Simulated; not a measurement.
# Metal on semiconductor: SiC/Be2C/NbN, part 2 of 3

Aim: where the metal's Fermi level sits in the semiconductor's gap in SiC/Be2C/NbN, and what the stack passes. The semiconductor is SiC zinc blende(111), undoped, with its far face capped by hydrogen, and the metal is NbN rock salt(111), with Be2C fluorite(111) between them (whole trilayers). After relaxation the nearest pair at the metal is N–Be at 1.71 Å, along the normal. The common net has a side of 3.097 Å, which strains the semiconductor by +0.0 %, the layer between by +1.1 % and the metal by -0.9 %, against typed lattice constants near PBE's. The first steps treat the bulk crystals alone.

PBE DFT, plane waves, PAW files (the session's first sound run).

So far. Step 4 (Relaxing the interfaces): The largest force component on a free atom ends at 0.012 eV/Å. The work functions of the outer faces are 3.09 and 5.69 eV. Step 5 (The contact's transmission, atomic planes in the …): The semiconductor's channels close between -0.90 and +0.50 eV. In the worse lead the potential repeats within 77 meV, which the program flags as too much for a lead, so the metal lead, which has this step, is on the short side.

## (6) The contact's transmission, atomic planes in the barrier 9, gap between the electrodes 10.44 Å

System of this step: SiC/Be2C/NbN. The cell holds 38 atoms: 10 C, 7 Si, 6 Be, 7 N, 7 Nb and 1 H. Its edges and angles: a = 3.097 Å, b = 3.097 Å, c = 57.942 Å, α = 90.0°, β = 90.0°, γ = 120.0°. Regions: left electrode, 14 atoms (7 C and 7 Si); barrier, 9 atoms (6 Be and 3 C); right electrode, 14 atoms (7 N and 7 Nb). Vacuum lies along c.

A thicker layer between them.

input.yaml

```yaml
crystal:
  lattice:
    - [3.097, 0.0, 0.0]
    - [-1.5485, 2.6820806755, 0.0]
    - [0.0, 0.0, 57.9416566763]
  atoms:
    - { symbol: C, position: [0.66666667, 0.33333333, 0.1397957957] }
    - { symbol: Si, position: [0.0, 0.0, 0.1507052065] }
    - { symbol: C, position: [0.0, 0.0, 0.1834374963] }
    - { symbol: Si, position: [0.33333333, 0.66666667, 0.1943469071] }
    - { symbol: C, position: [0.33333333, 0.66666667, 0.2270791968] }
    - { symbol: Si, position: [0.66666667, 0.33333333, 0.2379886076] }
    - { symbol: C, position: [0.66666667, 0.33333333, 0.2707208974] }
    - { symbol: Si, position: [0.0, 0.0, 0.2816303082] }
    - { symbol: C, position: [0.0, 0.0, 0.314362598] }
    - { symbol: Si, position: [0.33333333, 0.66666667, 0.3252720088] }
    - { symbol: C, position: [0.33333333, 0.66666667, 0.3580042985] }
    - { symbol: Si, position: [0.66666667, 0.33333333, 0.3689137093] }
    - { symbol: C, position: [0.66666667, 0.33333333, 0.4017904239] }
    - { symbol: Si, position: [0.0, 0.0, 0.4125151886] }
    - { symbol: Be, position: [0.33333333, 0.66666667, 0.4534815227] }
    - { symbol: C, position: [0.66666667, 0.33333333, 0.4630189593] }
    - { symbol: Be, position: [0.0, 0.0, 0.4735427704] }
    - { symbol: Be, position: [0.66666667, 0.33333333, 0.4965616148] }
    - { symbol: C, position: [0.0, 0.0, 0.5061363682] }
    - { symbol: Be, position: [0.33333333, 0.66666667, 0.5181136091] }
    - { symbol: Be, position: [0.0, 0.0, 0.5409274644] }
    - { symbol: C, position: [0.33333333, 0.66666667, 0.5493735403] }
    - { symbol: Be, position: [0.66666667, 0.33333333, 0.5631033222] }
    - { symbol: "N", position: [0.66666667, 0.33333333, 0.5926979629] }
    - { symbol: Nb, position: [0.0, 0.0, 0.6114333836] }
    - { symbol: "N", position: [0.33333333, 0.66666667, 0.6342381243] }
    - { symbol: Nb, position: [0.66666667, 0.33333333, 0.6565063693] }
    - { symbol: "N", position: [0.0, 0.0, 0.6787746142] }
    - { symbol: Nb, position: [0.33333333, 0.66666667, 0.7010428591] }
    - { symbol: "N", position: [0.66666667, 0.33333333, 0.723311104] }
    - { symbol: Nb, position: [0.0, 0.0, 0.745579349] }
    - { symbol: "N", position: [0.33333333, 0.66666667, 0.7678475939] }
    - { symbol: Nb, position: [0.66666667, 0.33333333, 0.7901158388] }
    - { symbol: "N", position: [0.0, 0.0, 0.8123840837] }
    - { symbol: Nb, position: [0.33333333, 0.66666667, 0.8346523287] }
    - { symbol: "N", position: [0.66666667, 0.33333333, 0.8569205736] }
    - { symbol: Nb, position: [0.0, 0.0, 0.8791888185] }
    - { symbol: H, position: [0.66666667, 0.33333333, 0.1208111815] }
kpoints:
  mp_grid: { grid: [12, 12, 1] }
scf:
  occupations: { method: fermi_dirac, width: 0.1 }
  max_iter: 150
hamiltonian:
  xc: pbe
efield:
  axis: 3
  dipole_correction: true
output:
  transmission:
    kmesh: [18, 18]
    e_range: [-2.5, 2.5]
    de: 0.05
    leads: [[5, 7], [30, 32]]
  dos: { projected: true, e_range: [-6, 5], de: 0.05 }
  write_potential: true
  write_density: true
  volumetric_format: npy
```

Command:

```sh
dft run input.yaml --threads 4 --pin off --max-ram 16384MiB --backend cpu --events-out ev --progress --plain --runs-dir out
```

It took 1.9 min on 4 threads of Intel Xeon Platinum 8375C at 2.90GHz (Ice Lake), shared host; peak memory 2.6 GiB.

Numbers from this step:

```
free energy                      : -42100.8734 eV
Fermi energy                     : 9.532 eV
potential step in the upper lead : 76.7 meV
```

One spin. Transmission, zone mean against energy, zero at the Fermi level:

```csv
energy (eV),"transmission, zone mean"
-2.400,0.158
-2.200,0.248
-2.100,0.269
-2.000,0.236
-1.800,0.0753
-1.600,0.0264
-1.500,0.0516
-1.400,0.0282
-1.200,0.0303
-1.000,0.0112
-0.800,0
-0.600,0
-0.400,0
-0.200,0
0.000,0
0.200,0
0.400,0
0.600,1.4e-5
0.800,1.0e-4
1.000,1.9e-4
1.200,2.4e-4
1.400,7.2e-5
1.600,1.3e-4
1.800,3.7e-4
2.000,5.8e-4
2.200,9.1e-4
2.400,0.00137
```

One spin. The open channels, zone mean by energy, zero at the Fermi level:

```csv
energy (eV),lower lead,upper lead
-2.400,1.50,0.75
-2.200,1.35,0.824
-2.000,1.17,0.975
-1.800,0.898,1.07
-1.600,0.620,1.11
-1.400,0.435,1.20
-1.200,0.287,1.31
-1.000,0.120,1.46
-0.800,0,1.5
-0.600,0,1.57
-0.400,0,1.74
-0.200,0,1.78
0.000,0,1.69
0.200,0,1.80
0.400,0,1.93
0.600,0.0278,2.04
0.800,0.0648,2.17
1.000,0.120,2.30
1.200,0.139,2.45
1.400,0.176,2.47
1.600,0.306,2.19
1.800,0.343,2.27
2.000,0.361,2.12
2.200,0.472,1.74
2.400,0.528,1.53
```

Projected DOS an atom over height of the atomic layer and energy from the Fermi level. Layers: H C Si C Si C Si C Si C Si C Si C Si Be C Be Be C Be Be C Be N Nb N Nb N Nb N Nb N Nb N Nb N Nb; projections on atoms miss part of the total, and the computed bands can run out at the top of the range; a column is the mean of 3 neighbouring layers, the last of those left over.

Ten even steps from '_' (0.00 states/eV) to '@' (1.52 states/eV), each cell a mean:
```
....::....______----::----
..........______::==--====
....::....______..==::--==
..______..________--::::--
__........______--**--==--
________..______++##==##**
________________==%%++@@##
________________==##==####
________________--==--++==
________________::--::==--
________::____..::--::--**
____________..::..--..::**
__..__..__....::..::..::==
..::..::..::..::__....::::
::==::--::::..::..........
::==::==::......::........
::==--==::..::..++________
::==------::::..--________
::--::--::......--....____
::::::::::......::::::::::
::::::::::......==------==
::::::::::......####@@**%%
```
Columns: height of the atomic layer (Å) from 7.94 to 50.3 (not evenly spaced); rows upwards: energy from the Fermi level (eV) from -6 to 5.

The semiconductor's channels close between -0.90 and +0.50 eV. In the worse lead the potential repeats within 77 meV, which the program flags as too much for a lead, so the metal lead, which has this step, is on the short side. At one or more of this run's solves the program warned of density in the dipole ramp over its bound, where dipole, forces and levels can be off.

## (7) The contact's transmission, atomic planes in the barrier 12, gap between the electrodes 13.01 Å

System of this step: SiC/Be2C/NbN. The cell holds 41 atoms: 11 C, 7 Si, 8 Be, 7 N, 7 Nb and 1 H. Its edges and angles: a = 3.097 Å, b = 3.097 Å, c = 60.512 Å, α = 90.0°, β = 90.0°, γ = 120.0°. Regions: left electrode, 14 atoms (7 C and 7 Si); barrier, 12 atoms (8 Be and 4 C); right electrode, 14 atoms (7 N and 7 Nb). Vacuum lies along c.

input.yaml

```yaml
crystal:
  lattice:
    - [3.097, 0.0, 0.0]
    - [-1.5485, 2.6820806755, 0.0]
    - [0.0, 0.0, 60.5122875036]
  atoms:
    - { symbol: C, position: [0.66666667, 0.33333333, 0.1338571112] }
    - { symbol: Si, position: [0.0, 0.0, 0.1443030779] }
    - { symbol: C, position: [0.0, 0.0, 0.1756448627] }
    - { symbol: Si, position: [0.33333333, 0.66666667, 0.1860908293] }
    - { symbol: C, position: [0.33333333, 0.66666667, 0.2174326142] }
    - { symbol: Si, position: [0.66666667, 0.33333333, 0.2278785808] }
    - { symbol: C, position: [0.66666667, 0.33333333, 0.2592203656] }
    - { symbol: Si, position: [0.0, 0.0, 0.2696663323] }
    - { symbol: C, position: [0.0, 0.0, 0.3010081171] }
    - { symbol: Si, position: [0.33333333, 0.66666667, 0.3114540837] }
    - { symbol: C, position: [0.33333333, 0.66666667, 0.3427958686] }
    - { symbol: Si, position: [0.66666667, 0.33333333, 0.3532418352] }
    - { symbol: C, position: [0.66666667, 0.33333333, 0.3847219095] }
    - { symbol: Si, position: [0.0, 0.0, 0.394991074] }
    - { symbol: Be, position: [0.33333333, 0.66666667, 0.4342171116] }
    - { symbol: C, position: [0.66666667, 0.33333333, 0.443349387] }
    - { symbol: Be, position: [0.0, 0.0, 0.4534261347] }
    - { symbol: Be, position: [0.66666667, 0.33333333, 0.4754671124] }
    - { symbol: C, position: [0.0, 0.0, 0.4846351194] }
    - { symbol: Be, position: [0.33333333, 0.66666667, 0.4961035535] }
    - { symbol: Be, position: [0.0, 0.0, 0.5179482502] }
    - { symbol: C, position: [0.33333333, 0.66666667, 0.5271162572] }
    - { symbol: Be, position: [0.66666667, 0.33333333, 0.5385846913] }
    - { symbol: Be, position: [0.33333333, 0.66666667, 0.5604293881] }
    - { symbol: C, position: [0.66666667, 0.33333333, 0.5685166651] }
    - { symbol: Be, position: [0.0, 0.0, 0.5816631902] }
    - { symbol: "N", position: [0.0, 0.0, 0.6100006169] }
    - { symbol: Nb, position: [0.33333333, 0.66666667, 0.6279401356] }
    - { symbol: "N", position: [0.66666667, 0.33333333, 0.649776105] }
    - { symbol: Nb, position: [0.0, 0.0, 0.6710983695] }
    - { symbol: "N", position: [0.33333333, 0.66666667, 0.6924206341] }
    - { symbol: Nb, position: [0.66666667, 0.33333333, 0.7137428986] }
    - { symbol: "N", position: [0.0, 0.0, 0.7350651632] }
    - { symbol: Nb, position: [0.33333333, 0.66666667, 0.7563874277] }
    - { symbol: "N", position: [0.66666667, 0.33333333, 0.7777096923] }
    - { symbol: Nb, position: [0.0, 0.0, 0.7990319568] }
    - { symbol: "N", position: [0.33333333, 0.66666667, 0.8203542213] }
    - { symbol: Nb, position: [0.66666667, 0.33333333, 0.8416764859] }
    - { symbol: "N", position: [0.0, 0.0, 0.8629987504] }
    - { symbol: Nb, position: [0.33333333, 0.66666667, 0.884321015] }
    - { symbol: H, position: [0.66666667, 0.33333333, 0.115678985] }
kpoints:
  mp_grid: { grid: [12, 12, 1] }
scf:
  occupations: { method: fermi_dirac, width: 0.1 }
  max_iter: 150
hamiltonian:
  xc: pbe
efield:
  axis: 3
  dipole_correction: true
output:
  transmission:
    kmesh: [18, 18]
    e_range: [-2.5, 2.5]
    de: 0.05
    leads: [[5, 7], [33, 35]]
  dos: { projected: true, e_range: [-6, 5], de: 0.05 }
  write_potential: true
  write_density: true
  volumetric_format: npy
```

Run time: 2.2 min. Hardware: 4 threads; peak memory 2.8 GiB.

The semiconductor's channels close between -0.95 and +0.50 eV. In the worse lead the potential repeats within 77 meV, which the program flags as too much for a lead, so the metal lead, which has this step, is on the short side. At one or more of this run's solves the program warned of density in the dipole ramp over its bound, where dipole, forces and levels can be off.

## (8) The series together

Times are for 4 threads of Intel Xeon Platinum 8375C at 2.90GHz (Ice Lake), shared host. Results by setting:

```csv
no.,gap between the electrodes (Å),potential step in the lower lead (meV),time,memory (GiB)
1,7.87,14.7,1.7 min,2.4
2,10.44,14.7,1.9 min,2.6
3,13.01,15.5,2.2 min,2.8
```

The runs together. Table of transmission, zone mean by energy, zero at the Fermi level:

```csv
energy (eV),7.87,10.44,13.01
-2.50,0.144,0.121,0.0730
-2.35,0.0734,0.177,0.0595
-2.15,0.0566,0.261,0.0531
-2.10,0.0698,0.269,0.0776
-2.00,0.0336,0.236,0.0898
-1.80,0.0385,0.0753,0.144
-1.70,0.0705,0.0534,0.177
-1.65,0.0479,0.0617,0.158
-1.55,0.0822,0.0345,0.114
-1.45,0.0659,0.0320,0.0824
-1.30,0.0390,0.0170,0.0221
-1.15,0.0540,0.0383,0.0146
-1.10,0.0507,0.0245,0.00708
-0.95,0.0121,0.0122,9.1e-4
-0.80,0,0,0
-0.60,0,0,0
-0.45,0,0,0
-0.25,0,0,0
-0.10,0,0,0
0.00,0,0,0
0.10,0,0,0
0.25,0,0,0
0.45,0,0,0
0.60,6.4e-5,1.4e-5,6.0e-6
0.80,3.1e-4,1.0e-4,2.5e-5
0.95,4.1e-4,1.6e-4,4.8e-5
1.10,5.8e-4,2.3e-4,6.4e-5
1.30,4.2e-4,1.5e-4,4.5e-5
1.45,5.0e-4,1.7e-4,5.8e-5
1.65,5.2e-4,1.5e-4,4.1e-5
1.80,1.0e-3,3.7e-4,1.4e-4
2.00,0.00153,5.8e-4,2.5e-4
2.15,0.00223,8.1e-4,3.6e-4
2.35,0.00376,0.00121,6.4e-4
2.50,0.00608,0.00197,8.5e-4
```

## (9) The first cell with another functional

This step: LDA DFT, plane waves, PAW files; ballistic transmission by layer matching between semi-infinite leads.

System of this step: SiC/Be2C/NbN. The cell holds 35 atoms: 9 C, 7 Si, 4 Be, 7 N, 7 Nb and 1 H. Cell: a = 3.097 Å, b = 3.097 Å, c = 55.371 Å, α = 90.0°, β = 90.0°, γ = 120.0°. Regions: left electrode, 14 atoms (7 C and 7 Si); barrier, 6 atoms (4 Be and 2 C); right electrode, 14 atoms (7 N and 7 Nb). Vacuum lies along c.

The first cell is run again with another functional of like gap, which tests the alignment more than the gap.

input.yaml

```yaml
crystal:
  lattice:
    - [3.097, 0.0, 0.0]
    - [-1.5485, 2.6820806755, 0.0]
    - [0.0, 0.0, 55.371025849]
  atoms:
    - { symbol: C, position: [0.66666667, 0.33333333, 0.1462858937] }
    - { symbol: Si, position: [0.0, 0.0, 0.15770178] }
    - { symbol: C, position: [0.0, 0.0, 0.1919536846] }
    - { symbol: Si, position: [0.33333333, 0.66666667, 0.2033695709] }
    - { symbol: C, position: [0.33333333, 0.66666667, 0.2376214755] }
    - { symbol: Si, position: [0.66666667, 0.33333333, 0.2490373618] }
    - { symbol: C, position: [0.66666667, 0.33333333, 0.2832892664] }
    - { symbol: Si, position: [0.0, 0.0, 0.2947051527] }
    - { symbol: C, position: [0.0, 0.0, 0.3289570573] }
    - { symbol: Si, position: [0.33333333, 0.66666667, 0.3403729436] }
    - { symbol: C, position: [0.33333333, 0.66666667, 0.3746248482] }
    - { symbol: Si, position: [0.66666667, 0.33333333, 0.3860407345] }
    - { symbol: C, position: [0.66666667, 0.33333333, 0.4204437689] }
    - { symbol: Si, position: [0.0, 0.0, 0.4316664369] }
    - { symbol: Be, position: [0.33333333, 0.66666667, 0.4745346559] }
    - { symbol: C, position: [0.66666667, 0.33333333, 0.4845148733] }
    - { symbol: Be, position: [0.0, 0.0, 0.4955272583] }
    - { symbol: Be, position: [0.66666667, 0.33333333, 0.5196147653] }
    - { symbol: C, position: [0.0, 0.0, 0.528452955] }
    - { symbol: Be, position: [0.33333333, 0.66666667, 0.5428201497] }
    - { symbol: "N", position: [0.33333333, 0.66666667, 0.5737887381] }
    - { symbol: Nb, position: [0.66666667, 0.33333333, 0.5933939613] }
    - { symbol: "N", position: [0.0, 0.0, 0.6172574248] }
    - { symbol: Nb, position: [0.33333333, 0.66666667, 0.6405594855] }
    - { symbol: "N", position: [0.66666667, 0.33333333, 0.6638615461] }
    - { symbol: Nb, position: [0.0, 0.0, 0.6871636067] }
    - { symbol: "N", position: [0.33333333, 0.66666667, 0.7104656674] }
    - { symbol: Nb, position: [0.66666667, 0.33333333, 0.733767728] }
    - { symbol: "N", position: [0.0, 0.0, 0.7570697887] }
    - { symbol: Nb, position: [0.33333333, 0.66666667, 0.7803718493] }
    - { symbol: "N", position: [0.66666667, 0.33333333, 0.80367391] }
    - { symbol: Nb, position: [0.0, 0.0, 0.8269759706] }
    - { symbol: "N", position: [0.33333333, 0.66666667, 0.8502780312] }
    - { symbol: Nb, position: [0.66666667, 0.33333333, 0.8735800919] }
    - { symbol: H, position: [0.66666667, 0.33333333, 0.1264199081] }
kpoints:
  mp_grid: { grid: [12, 12, 1] }
scf:
  occupations: { method: fermi_dirac, width: 0.1 }
  max_iter: 150
hamiltonian:
  xc: lda
efield:
  axis: 3
  dipole_correction: true
output:
  transmission:
    kmesh: [18, 18]
    e_range: [-2.5, 2.5]
    de: 0.05
    leads: [[5, 7], [27, 29]]
  dos: { projected: true, e_range: [-6, 5], de: 0.05 }
  write_potential: true
  write_density: true
  volumetric_format: npy
```

It took 1.8 min on 4 threads; peak memory 2.4 GiB; 7 min of CPU time.

Numbers from this step:

```yaml
free_energy: -40548.7832 eV
fermi_energy: 9.317 eV
potential_step_in_the_lower_lead: 15.3 meV
potential_step_in_the_upper_lead: 76.7 meV
```

One spin. The transmission, zone mean by energy, zero at the Fermi level:

energy (eV), transmission, zone mean and a bar:
```
   -2.400      0.089 ##############################
   -2.200      0.055 ##################
   -2.150      0.068 #######################
   -2.000      0.041 ##############
   -1.800      0.065 ######################
   -1.700      0.066 ######################
   -1.600      0.048 ################
   -1.550      0.081 ###########################
   -1.450      0.078 ##########################
   -1.400      0.042 ##############
   -1.200      0.051 #################
   -1.100      0.066 ######################
   -1.000      0.053 ##################
   -0.800      0.000 
   -0.600      0.000 
   -0.400      0.000 
   -0.200      0.000 
    0.000      0.000 
    0.200      0.000 
    0.400      0.000 
    0.600      0.000 
    0.800      0.000 
    1.000      0.001 
    1.200      0.001 
    1.400      0.000 
    1.600      0.000 
    1.800      0.001 
    2.000      0.002 #
    2.200      0.002 #
    2.400      0.006 ##
```

One spin. The open channels, zone mean by energy, zero at the Fermi level:

```csv
energy (eV),lower lead,upper lead
-2.400,1.52,0.75
-2.200,1.35,0.824
-2.000,1.24,0.975
-1.800,0.972,1.07
-1.600,0.676,1.11
-1.400,0.472,1.20
-1.200,0.306,1.31
-1.000,0.157,1.46
-0.800,0,1.5
-0.600,0,1.57
-0.400,0,1.74
-0.200,0,1.78
0.000,0,1.69
0.200,0,1.82
0.400,0,1.97
0.600,0.00926,2.04
0.800,0.0648,2.17
1.000,0.120,2.30
1.200,0.139,2.45
1.400,0.213,2.57
1.600,0.306,2.20
1.800,0.343,2.25
2.000,0.361,2.08
2.200,0.472,1.74
2.400,0.528,1.50
```

[end of part 2 of 3]

[Logs are printed without paths, hosts, clocks, repeated set-up lines and the standing remarks that a program may print on its own settings, such as how far it seeks lower states.]

[Hosts, paths, dates, database ids (printed as entryN), source tags and the programs' standing remarks are cut or masked in the printed files.]
